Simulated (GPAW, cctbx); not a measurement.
# What do these deviations say about the bonding?

CrO2, P4_2/mnm (no. 136), a = 4.4759 Å, b = 4.4759 Å, c = 2.9442 Å, α = 90.00°, β = 90.00°, γ = 90.00°.

```
atom  mult.       x       y  z
 Cr1      2       0       0  0
  O1      4  0.3039  0.3039  0
```

The structure was built from the rutile structure type, with a starting volume within about 10 % of a database entry's, and then relaxed; it need not be the stable form.

Absolute values of the static structure factors of the conventional cell from DFT (PBE, GPAW) against free spherical atoms, in electrons:

```csv
hkl,d (Å),free atoms,crystal
110,3.165,42.05,41.64
101,2.460,28.72,27.82
200,2.238,18.50,17.35
111,2.156,18.02,18.76
210,2.002,11.32,11.81
211,1.655,33.93,33.66
220,1.583,38.33,38.27
002,1.472,41.98,41.72
310,1.415,22.94,22.64
221,1.394,5.34,5.42
```

**Question.** Which way does charge move, and which reflections show it best?

Project each element's phase sum on the total phase. |F| rises if density moves to atoms that scatter in phase and falls if it moves to atoms that scatter against it; the rule is for low angles, since changes of shape take over beyond. Where all elements are in phase the terms compete, and the compactness of the donor's and the acceptor's density matters too.

| hkl | Cr in phase | O in phase | change (e) | (%) |
| --- | --- | --- | --- | --- |
| 110 | +2.0 | +0.4 | -0.41 | -1.0 |
| 101 | +2.0 | -1.3 | -0.91 | -3.2 |
| 200 | +2.0 | -3.1 | -1.16 | -6.3 |
| 111 | 0.0 | +3.6 | +0.74 | +4.1 |
| 210 | 0.0 | +2.4 | +0.49 | +4.3 |
| 211 | +2.0 | +1.0 | -0.27 | -0.8 |
| 220 | +2.0 | +2.4 | -0.06 | -0.2 |
| 002 | +2.0 | +4.0 | -0.26 | -0.6 |

Low-angle reflections that set elements apart and change by more than 0.05 e: 110, 101, 200, 111 and 210. The signs fit a gain of density on O and a loss on Cr. The best witness is 200, -6.3 %, where O enters with -3.1. The real-space density agrees: Voronoi charges Cr +0.59, O -0.29 e. The shortest bond, Cr–O, has Δρ = +0.07 e/Å³ at its midpoint, low for a shared bond; with the charge transfer this is a polar contact. Limits: a ferromagnetic start is the only order tried, and the real ground state may be antiferromagnetic or insulating; no Hubbard U on Cr.

Wall times of the underlying runs (CrO2), on shared hosts:

| program | run | level | atoms | k-mesh | cutoff | hardware | wall time |
| --- | --- | --- | --- | --- | --- | --- | --- |
| GPAW | relaxation | PBE, spin-polarised | 6 | 5×3×3 | 900 eV | 4 MPI ranks of Arm Neoverse V2 | 71 s |
| GPAW | SCF and density | PBE, spin-polarised | 6 | 6×4×4 | 550 eV | 4 MPI ranks of Arm Neoverse V2 | 20 s |
| cctbx | structure factors | – | – | – | – | 1 thread of Arm Neoverse V2 | 0.25 s |

Each time is that of one step. Some steps read the files of earlier runs, which need not all be listed here.

[Outputs are excerpts: Python notices, other lines and further rows are left out; steps that failed or that the build refused (PBEsol, TPSS) are not shown.]

[Logs are printed without paths, hosts, clocks, repeated set-up lines and the standing remarks that a program may print on its own settings, such as how far it seeks lower states.]
